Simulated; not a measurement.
## Simulated STM of Al(100)-(2x1) missing row

Aim: Tersoff-Hamann images and vacuum spectra of Al(100)-(2x1) missing row.

Program: an electronic-structure code. Level of theory: plane-wave DFT, PBE, built-in PAW, in the first sound run; inputs show where later runs differ. Results are calculated unless marked as measured.

## 1. Starting point

The cell holds 7 atoms: 7 Al. Its edges and angles: a = 5.728 Å, b = 2.864 Å, c = 23.075 Å, α = 90.0°, β = 90.0°, γ = 90.0°. Vacuum lies along c.

## 2. Relaxation

The structure is relaxed first, because levels and dipoles at a surface follow the positions of the outer atoms.

input.yaml

```yaml
crystal:
  lattice:
    - [5.7275649276, 0.0, 0.0]
    - [0.0, 2.8637824638, 0.0]
    - [0.0, 0.0, 23.075]
  atoms:
    - { symbol: Al, position: [0.25, 0.5, 0.3683640303] }
    - { symbol: Al, position: [0.75, 0.5, 0.3683640303] }
    - { symbol: Al, position: [0.0, 0.0, 0.4561213434] }
    - { symbol: Al, position: [0.5, 0.0, 0.4561213434] }
    - { symbol: Al, position: [0.25, 0.5, 0.5438786566] }
    - { symbol: Al, position: [0.75, 0.5, 0.5438786566] }
    - { symbol: Al, position: [0.0, 0.0, 0.6316359697] }
kpoints:
  mp_grid: { grid: [5, 10, 1] }
hamiltonian:
  xc: pbe
scf:
  occupations: { method: fermi_dirac, width: 0.1 }
  convergence: { dr2_threshold: 1.0e-08 }
efield:
  axis: 3
  dipole_correction: true
  ramp_position: 0.97
  ramp_width: 0.06
relax:
  f_tol: 0.015
  max_steps: 90
  constraints: [{ sites: [0, 1, 2, 3] }]
output:
  write_potential: true
  write_density: true
  volumetric_format: npy
```

On the command line:

```sh
$ dft run input.yaml --threads 2 --pin off --max-ram 3072MiB --backend cpu --events-out ev --progress --plain --runs-dir out
```

Numbers of over 12 decimals in the logs are rounded to 6 here.

Output:

```text
Engine: dft, aarch64-unknown-linux-gnu
Pseudopotentials: kind: paw
Pseudopotential: Al, paw, valence charge 3, recommended cutoff 420 eV (normal), Al.paw
Functional definition: PBE
  parameter kappa = 0.804
  parameter beta = 0.066725
  exchange = pbe_x(kappa = kappa, mu = beta*pi^2/3)
  correlation = pbe_c(beta = beta)
Crystal: 7 atoms, lattice volume = 378.488 Å³
Basis set: ecut = 420 eV, 7423 PW (Γ), exchange–correlation on 80×40×320 points (8 copies of the dense FFT grid, shifted against one another)
Bands: 18, of which v1, the nominal top of the filled ones, is band 11 counted from 1 (10 counted from 0)
Symmetry: 4 space group operations
Space group: Pmm2 (ITA 25), of the structure as read, at distance tolerance 7.2e-5 Å
k-points: 18 of 50
Non-local potential: Al, projectors of the file, l = 0: 2, l = 1: 2, l = 2: 1
PAW form: soft (Blöchl's): semilocal exchange-correlation on the pseudo side does not see the compensation charge
PAW one-centre angular grid: Al, 110 points (default); XC on 64 Gauss nodes
Initial density: superposition of atomic densities (neutral atoms: chi_scale 0, normalization atom), corrected by the library's trained network
Initial wavefunctions: pseudopotential atomic-orbital guess
Functional: x = pbe(κ = 0.804, μ = 0.219515), c = pbe(β = 0.066725)
SCF iter   1: F=—  HF=-3760.348848 eV  |F-HF|=—  |Δ(HF+E_count)|=         —  Δρ=1.08e-3  dr2=7.11e-2  ethr=1.77e-3  p=-0.016 e·Å  D=-7.66e-3 V/Å  ΔV_dip=0.18 eV  dr2_dipole=3.11e-2  V_vac-E_F(+/−)=4.24/4.06 eV  ⟨swp⟩=9.4  Hψ=2438  notcnv=0
efield: sawtooth ramp at fractional position 0.9700 (set: `efield.ramp_position`, or a place that a band, a saddle search or an elastic batch's reference lends), width 0.0600; the density the first Hamiltonian is built on has a dipole p = -0.016 e·Å; the dipole correction subtracts the counter field D = -7.66e-3 V/Å, which shifts the + side's vacuum level by +0.18 eV against the − side's; the planar-averaged density in the ramp window peaks in size at 2.1e-5 e/Å³
preconditioner: auto → LDOS  [metal: Δε(μ)=0.079 eV  Ē_g=6.107 eV  σ=0.100 eV  W_gap=0.19  n_scr=30 (ndim 8)  ℏωp=8.7 eV  f_vac=0.540  D(μ)=3.63/eV (n_scr^D=18)  β→1.0]
SCF iter   2: F=—  HF=-3760.346256 eV  |F-HF|=—  |Δ(HF+E_count)|=   2.59e-3  Δρ=3.43e-4  dr2=2.75e-3  ethr=3.39e-4  p=-0.000 e·Å  D=-1.80e-4 V/Å  ΔV_dip=0.00 eV  dr2_dipole=7.99e-4  V_vac-E_F(+/−)=4.33/4.33 eV  ⟨swp⟩=1.6  Hψ=486  notcnv=0
SCF iter   3: F=—  HF=-3760.346224 eV  |F-HF|=—  |Δ(HF+E_count)|=   3.20e-5  Δρ=1.35e-4  dr2=3.52e-4  ethr=1.31e-5  p=0.002 e·Å  D=1.05e-3 V/Å  ΔV_dip=-0.02 eV  dr2_dipole=7.62e-5  V_vac-E_F(+/−)=4.32/4.34 eV  ⟨swp⟩=2.6  Hψ=527  notcnv=0
SCF iter   4: F=—  HF=-3760.346228 eV  |F-HF|=—  |Δ(HF+E_count)|=   3.42e-6  Δρ=2.60e-5  dr2=8.45e-6  ethr=1.68e-6  p=0.003 e·Å  D=1.40e-3 V/Å  ΔV_dip=-0.03 eV  dr2_dipole=1.73e-6  V_vac-E_F(+/−)=4.32/4.35 eV  ⟨swp⟩=2.5  Hψ=509  notcnv=0
SCF iter   5: F=—  HF=-3760.346736 eV  |F-HF|=—  |Δ(HF+E_count)|=   5.08e-4  Δρ=8.72e-6  dr2=6.54e-7  ethr=4.02e-8  p=0.003 e·Å  D=1.50e-3 V/Å  ΔV_dip=-0.03 eV  dr2_dipole=3.02e-9  V_vac-E_F(+/−)=4.32/4.35 eV  ⟨swp⟩=2.2  Hψ=557  notcnv=0
SCF iter   6: F=—  HF=-3760.346736 eV  |F-HF|=—  |Δ(HF+E_count)|=   3.96e-7  Δρ=2.31e-6  dr2=5.04e-8  ethr=3.11e-9  p=0.003 e·Å  D=1.50e-3 V/Å  ΔV_dip=-0.03 eV  dr2_dipole=7.57e-10  V_vac-E_F(+/−)=4.32/4.35 eV  ⟨swp⟩=2.6  Hψ=550  notcnv=0
SCF iter   7: F=-3760.346736 eV  HF=-3760.346736 eV  |F-HF|=9.99e-9  |Δ(HF+E_count)|=   5.65e-8  Δρ=6.53e-7  dr2=4.71e-9  ethr=4.76e-11  p=0.003 e·Å  D=1.51e-3 V/Å  ΔV_dip=-0.03 eV  dr2_dipole=8.48e-12  V_vac-E_F(+/−)=4.32/4.35 eV  ⟨swp⟩=10.1  Hψ=2194  notcnv=0
SCF 1 converged in 7 iterations: F = -3760.346736 eV  dr2 = 4.71e-9
  greatest PAW one-centre occupation: 0.500 electrons in one spin orbital (limit 2), on the Al atom at site 6 (counted from 0), in its partial waves of l = 0
relax step   1: F+E_penalty+E_count = -3760.34673634 eV  Δ(F+E_penalty+E_count) = +0.000e0 eV  max|allowed force component| = 3.019e-1 eV/Å  Δτ_max = 0.0000 Å  (7 SCF iters, accepted)
Initial density: handed on by an earlier stage of this run
Initial wavefunctions: those handed on with the density
iter 1 solved again at ethr=3.27e-4 eV; its pass at ethr=3.10e-3 eV (dr2=6.86e-2 eV) is discarded
SCF iter   1: F=—  HF=-3760.389424 eV  |F-HF|=—  |Δ(HF+E_count)|=         —  Δρ=1.85e-3  dr2=6.75e-2  ethr=3.27e-4  p=0.003 e·Å  D=1.51e-3 V/Å  ΔV_dip=-0.03 eV  dr2_dipole=6.33e-3  V_vac-E_F(+/−)=4.34/4.38 eV  ⟨swp⟩=1.0  Hψ=1650  notcnv=0  defer=1
efield: sawtooth ramp at fractional position 0.9700 (set: `efield.ramp_position`, or a place that a band, a saddle search or an elastic batch's reference lends), width 0.0600; the density the first Hamiltonian is built on has a dipole p = 0.003 e·Å; the dipole correction subtracts the counter field D = 1.51e-3 V/Å, which shifts the + side's vacuum level by -0.03 eV against the − side's; the planar-averaged density in the ramp window peaks in size at 1.5e-7 e/Å³
preconditioner: auto → LDOS  [metal: Δε(μ)=0.023 eV  Ē_g=6.063 eV  σ=0.100 eV  W_gap=0.06  n_scr=30 (ndim 8)  ℏωp=8.7 eV  f_vac=0.536  D(μ)=3.47/eV (n_scr^D=18)  β→1.0]
SCF iter   2: F=—  HF=-3760.377782 eV  |F-HF|=—  |Δ(HF+E_count)|=   1.16e-2  Δρ=1.05e-3  dr2=1.34e-2  ethr=3.22e-4  p=0.003 e·Å  D=1.59e-3 V/Å  ΔV_dip=-0.04 eV  dr2_dipole=9.16e-4  V_vac-E_F(+/−)=4.32/4.36 eV  ⟨swp⟩=2.3  Hψ=556  notcnv=0  defer=1
SCF iter   3: F=—  HF=-3760.376640 eV  |F-HF|=—  |Δ(HF+E_count)|=   1.14e-3  Δρ=2.15e-4  dr2=1.19e-3  ethr=6.40e-5  p=0.003 e·Å  D=1.49e-3 V/Å  ΔV_dip=-0.03 eV  dr2_dipole=2.64e-4  V_vac-E_F(+/−)=4.33/4.36 eV  ⟨swp⟩=2.2  Hψ=536  notcnv=0  defer=1
SCF iter   4: F=—  HF=-3760.376512 eV  |F-HF|=—  |Δ(HF+E_count)|=   1.29e-4  Δρ=4.92e-5  dr2=6.04e-5  ethr=5.66e-6  p=0.003 e·Å  D=1.26e-3 V/Å  ΔV_dip=-0.03 eV  dr2_dipole=9.78e-6  V_vac-E_F(+/−)=4.33/4.36 eV  ⟨swp⟩=2.1  Hψ=531  notcnv=0  defer=1
SCF iter   5: F=—  HF=-3760.376907 eV  |F-HF|=—  |Δ(HF+E_count)|=   3.95e-4  Δρ=1.27e-5  dr2=1.64e-6  ethr=2.88e-7  p=0.003 e·Å  D=1.33e-3 V/Å  ΔV_dip=-0.03 eV  dr2_dipole=2.52e-7  V_vac-E_F(+/−)=4.32/4.36 eV  ⟨swp⟩=2.1  Hψ=454  notcnv=0  defer=1
SCF iter   6: F=—  HF=-3760.376897 eV  |F-HF|=—  |Δ(HF+E_count)|=   9.84e-6  Δρ=3.52e-6  dr2=1.21e-7  ethr=7.80e-9  p=0.003 e·Å  D=1.36e-3 V/Å  ΔV_dip=-0.03 eV  dr2_dipole=1.32e-10  V_vac-E_F(+/−)=4.32/4.35 eV  ⟨swp⟩=2.3  Hψ=534  notcnv=0  defer=1
[...]
efield: sawtooth ramp at fractional position 0.9700 (set: `efield.ramp_position`, or a place that a band, a saddle search or an elastic batch's reference lends), width 0.0600; the density the first Hamiltonian is built on has a dipole p = 0.003 e·Å; the dipole correction subtracts the counter field D = 1.38e-3 V/Å, which shifts the + side's vacuum level by -0.03 eV against the − side's; the planar-averaged density in the ramp window peaks in size at 1.4e-7 e/Å³
preconditioner: auto → LDOS  [metal: Δε(μ)=0.049 eV  Ē_g=6.096 eV  σ=0.100 eV  W_gap=0.12  n_scr=30 (ndim 8)  ℏωp=8.7 eV  f_vac=0.539  D(μ)=3.48/eV (n_scr^D=18)  β→1.0]
SCF iter   2: F=—  HF=-3760.379502 eV  |F-HF|=—  |Δ(HF+E_count)|=   7.22e-4  Δρ=1.83e-4  dr2=3.35e-4  ethr=1.77e-5  p=0.003 e·Å  D=1.30e-3 V/Å  ΔV_dip=-0.03 eV  dr2_dipole=3.27e-5  V_vac-E_F(+/−)=4.32/4.35 eV  ⟨swp⟩=2.9  Hψ=695  notcnv=0  defer=1
SCF iter   3: F=—  HF=-3760.379526 eV  |F-HF|=—  |Δ(HF+E_count)|=   2.44e-5  Δρ=6.27e-5  dr2=7.49e-5  ethr=1.60e-6  p=0.003 e·Å  D=1.24e-3 V/Å  ΔV_dip=-0.03 eV  dr2_dipole=2.21e-6  V_vac-E_F(+/−)=4.32/4.35 eV  ⟨swp⟩=2.4  Hψ=530  notcnv=0  defer=1
SCF iter   4: F=—  HF=-3760.379888 eV  |F-HF|=—  |Δ(HF+E_count)|=   3.62e-4  Δρ=1.27e-5  dr2=2.22e-6  ethr=3.57e-7  p=0.003 e·Å  D=1.29e-3 V/Å  ΔV_dip=-0.03 eV  dr2_dipole=1.70e-7  V_vac-E_F(+/−)=4.32/4.35 eV  ⟨swp⟩=2.2  Hψ=503  notcnv=0  defer=1
SCF iter   5: F=—  HF=-3760.379879 eV  |F-HF|=—  |Δ(HF+E_count)|=   9.51e-6  Δρ=2.54e-6  dr2=7.90e-8  ethr=1.06e-8  p=0.003 e·Å  D=1.28e-3 V/Å  ΔV_dip=-0.03 eV  dr2_dipole=9.76e-9  V_vac-E_F(+/−)=4.32/4.35 eV  ⟨swp⟩=2.4  Hψ=527  notcnv=0  defer=1
SCF iter   6: F=-3760.379879 eV  HF=-3760.379879 eV  |F-HF|=8.27e-9  |Δ(HF+E_count)|=   6.08e-8  Δρ=5.53e-7  dr2=3.25e-9  ethr=4.76e-11  p=0.003 e·Å  D=1.28e-3 V/Å  ΔV_dip=-0.03 eV  dr2_dipole=1.39e-10  V_vac-E_F(+/−)=4.32/4.35 eV  ⟨swp⟩=10.2  Hψ=2209  notcnv=0
SCF 3 converged in 6 iterations: F = -3760.379879 eV  dr2 = 3.25e-9
relax step   3: F+E_penalty+E_count = -3760.37987893 eV  Δ(F+E_penalty+E_count) = -2.982e-3 eV  max|allowed force component| = 2.093e-2 eV/Å  Δτ_max = 0.0424 Å  (6 SCF iters, accepted)
SCF iter   1: F=—  HF=-3760.379613 eV  |F-HF|=—  |Δ(HF+E_count)|=         —  Δρ=5.63e-5  dr2=8.82e-5  ethr=1.35e-6  p=0.003 e·Å  D=1.28e-3 V/Å  ΔV_dip=-0.03 eV  dr2_dipole=1.44e-5  V_vac-E_F(+/−)=4.33/4.36 eV  ⟨swp⟩=2.2  Hψ=903  notcnv=0  defer=1
efield: sawtooth ramp at fractional position 0.9700 (set: `efield.ramp_position`, or a place that a band, a saddle search or an elastic batch's reference lends), width 0.0600; the density the first Hamiltonian is built on has a dipole p = 0.003 e·Å; the dipole correction subtracts the counter field D = 1.28e-3 V/Å, which shifts the + side's vacuum level by -0.03 eV against the − side's; the planar-averaged density in the ramp window peaks in size at 1.3e-7 e/Å³
preconditioner: auto → LDOS  [metal: Δε(μ)=0.051 eV  Ē_g=6.095 eV  σ=0.100 eV  W_gap=0.13  n_scr=30 (ndim 8)  ℏωp=8.7 eV  f_vac=0.538  D(μ)=3.47/eV (n_scr^D=18)  β→1.0]
SCF iter   2: F=—  HF=-3760.379965 eV  |F-HF|=—  |Δ(HF+E_count)|=   3.51e-4  Δρ=2.92e-5  dr2=8.87e-6  ethr=4.20e-7  p=0.003 e·Å  D=1.26e-3 V/Å  ΔV_dip=-0.03 eV  dr2_dipole=7.68e-7  V_vac-E_F(+/−)=4.32/4.35 eV  ⟨swp⟩=2.6  Hψ=630  notcnv=0  defer=1
SCF iter   3: F=—  HF=-3760.379957 eV  |F-HF|=—  |Δ(HF+E_count)|=   7.11e-6  Δρ=8.77e-6  dr2=1.14e-6  ethr=4.23e-8  p=0.003 e·Å  D=1.22e-3 V/Å  ΔV_dip=-0.03 eV  dr2_dipole=7.06e-9  V_vac-E_F(+/−)=4.33/4.35 eV  ⟨swp⟩=2.1  Hψ=476  notcnv=0  defer=1
SCF iter   4: F=—  HF=-3760.379957 eV  |F-HF|=—  |Δ(HF+E_count)|=   3.34e-8  Δρ=2.64e-6  dr2=1.23e-7  ethr=5.41e-9  p=0.003 e·Å  D=1.22e-3 V/Å  ΔV_dip=-0.03 eV  dr2_dipole=3.80e-9  V_vac-E_F(+/−)=4.33/4.35 eV  ⟨swp⟩=2.4  Hψ=539  notcnv=0  defer=1
SCF iter   5: F=-3760.379957 eV  HF=-3760.379957 eV  |F-HF|=4.39e-9  |Δ(HF+E_count)|=   3.26e-8  Δρ=6.63e-7  dr2=6.35e-9  ethr=4.76e-11  p=0.003 e·Å  D=1.23e-3 V/Å  ΔV_dip=-0.03 eV  dr2_dipole=8.40e-11  V_vac-E_F(+/−)=4.33/4.35 eV  ⟨swp⟩=8.1  Hψ=2314  notcnv=0
SCF 4 converged in 5 iterations: F = -3760.379957 eV  dr2 = 6.35e-9
relax step   4: F+E_penalty+E_count = -3760.37995748 eV  Δ(F+E_penalty+E_count) = -7.855e-5 eV  max|allowed force component| = 6.367e-3 eV/Å  Δτ_max = 0.0051 Å  (5 SCF iters, accepted)
NSCF: frozen V_eff on 18 k-points
the band table was solved once a step of the walk had ended and its energy, with any forces and stress, was formed, with the checks that follow a solve (2526 applications of the Hamiltonian). They found nothing against the state; the energy, forces and stress were not computed again (output.eigenvalues in the input reference)
WARN: The output density's exchange-correlation potential varies sharply where the density is thin. Do not read a vacuum level from v_tot or v_xc, or from such a field of the output density. On a cell that repeats whose density bears no net charge and no dipole along the vacuum's axis use v_es (v_loc + v_h of the components); under efield.dipole_correction with no amplitude use v_es + v_field, which holds any externa [...]
SCF converged after 5 iterations
Free energy (F): -3760.379957 eV
Harris-Foulkes:  -3760.379957 eV  (|F-HF|=4.39e-9)
Internal energy: -3760.268463 eV  (E = F + TS)
E sigma→0 (E₀):  -3760.324210 eV
Entropy (-TS):   -0.111495 eV (-15.928 meV/atom)
Fermi energy:    -0.505753 eV
Dipole field:    D = 0.001218 V/Å  (p = 0.002548 e·Å, saw-weighted, corrected)
Work function:   Φ+ = 4.3254 eV   Φ− = 4.3535 eV
Levels:          The Fermi level and band energies are counted from a zero that moves with the ramp; work functions are not
--- Per-component energies (eV) ---
  E_band       = -94.210829
  E_kinetic    = 147.285901
  E_local      = -4208.295482  (includes V_loc(G=0)·N_el)
  E_nonlocal   = 73.839774
  E_hartree    = 2055.827817
  E_xc         = -271.254575
  E_vxc        = -193.404984  (∫ρ·V_xc dr)
  E_paw        = -3270.905928  (= ΣΔE_a)
  E_vpaw       = -25.300046  (= ΣTr[D̂ρ^β])
  E_aug_tail   = -0.000015  (compensation charges beyond the density's cutoff)
  E_efield     = 0.000002  (sawtooth field / dipole correction)
  E_vefield    = 0.010622  (∫n·V_field dr)
  E_ewald      = 1713.234044
  E_smearing   = -0.111495  (= −TS)
  E_closure    = -0.000000  (closes the sum)
  Σ components = -3760.379957   (vs F -3760.379957, Δ=0.00e0)
--- Forces (eV/Å), atoms counted from 1 ---
  atom   1  Al     0.01155792     0.00000000    -0.20606418
  atom   2  Al    -0.01155792     0.00000000    -0.20606418
  atom   3  Al     0.00000000     0.00000000     0.26595848
  atom   4  Al     0.00000000     0.00000000     0.14423472
  atom   5  Al    -0.00520284     0.00000000     0.00415485
  atom   6  Al     0.00520284     0.00000000     0.00415485
  atom   7  Al     0.00000000     0.00000000    -0.00636661
  max |Σ_I F_I| component: 7.93e-6 eV/Å
--- Band table (eV; the first three rows and the last of 18) ---
  k-point 0: bands = [... 7 lower, -3.9774, -2.3633, -1.8726, -1.1343, 0.2298, 1.4055, 1.7616, 3.0853, ... 3 higher]
  k-point 1: bands = [... 7 lower, -3.8070, -2.1933, -1.7044, -0.9674, 0.3968, 1.5626, 1.9269, 2.9243, ... 3 higher]
  k-point 2: bands = [... 7 lower, -3.2974, -1.6850, -1.2033, -0.4722, 0.1738, 0.8950, 1.7766, 2.0861, ... 3 higher]
  k-point 17: bands = [... 7 lower, -3.1150, -1.9961, -1.6761, -0.5466, -0.1282, 0.6836, 0.9356, 1.7923, ... 3 higher]
--- Relaxed structure (4 steps of the walk, 4 accepted, 0 SCFs on fresh bases) ---
  F+E_penalty+E_count = -3760.37995748 eV   max|allowed force component| = 6.367e-3 eV/Å
  atoms:
    - { symbol: Al, position: [0.25, 0.5, 0.368364] }
    - { symbol: Al, position: [0.75, 0.5, 0.368364] }
    - { symbol: Al, position: [0.0, 0.0, 0.4561213434] }
    - { symbol: Al, position: [0.5, 0.0, 0.4561213434] }
    - { symbol: Al, position: [0.257966, 0.5, 0.547286] }
    - { symbol: Al, position: [0.742034, 0.5, 0.547286] }
    - { symbol: Al, position: [0.0, 0.0, 0.630561] }
```

The job ended after 34 s (2 threads of Arm Neoverse N1, shared host; peak memory 0.49 GiB).

Step by step:

| step | energy less that of the first step (eV) | largest force component (eV/Å) |
| --- | --- | --- |
| 1 | 0.0000 | 0.3019 |
| 2 | -0.0302 | 0.0580 |
| 3 | -0.0331 | 0.0209 |
| 4 | -0.0332 | 0.0064 |

Forces are held to the 4 operations that the run works with; a distortion that breaks them can't arise in this run.

The atoms that moved most (Å):

```csv
atom,dx,dy,dz,length
Al5,0.046,0.000,0.079,0.091
Al6,-0.046,0.000,0.079,0.091
Al7,0.000,0.000,-0.025,0.025
```

This step gave:

- energy at zero smearing: -3760.3242 eV
- work function, upper face: 4.325 eV
- work function, lower face: 4.354 eV
- dipole along the normal: 0.002548 e·Å
- step between the vacuum levels: -0.02811 eV

The relaxation took 4 steps and lowered the energy by 0.033 eV; the largest force on the free atoms ends at 0.0064 eV/Å.

The work function of the upper face is 4.33 eV.

(Continued in part 2 of 3.)

[Logs are printed without paths, hosts, clocks, repeated set-up lines and the standing remarks that a program may print on its own settings, such as how far it seeks lower states.]

[Hosts, paths, dates, database ids (printed as entryN), source tags and the programs' standing remarks are cut or masked in the printed files.]
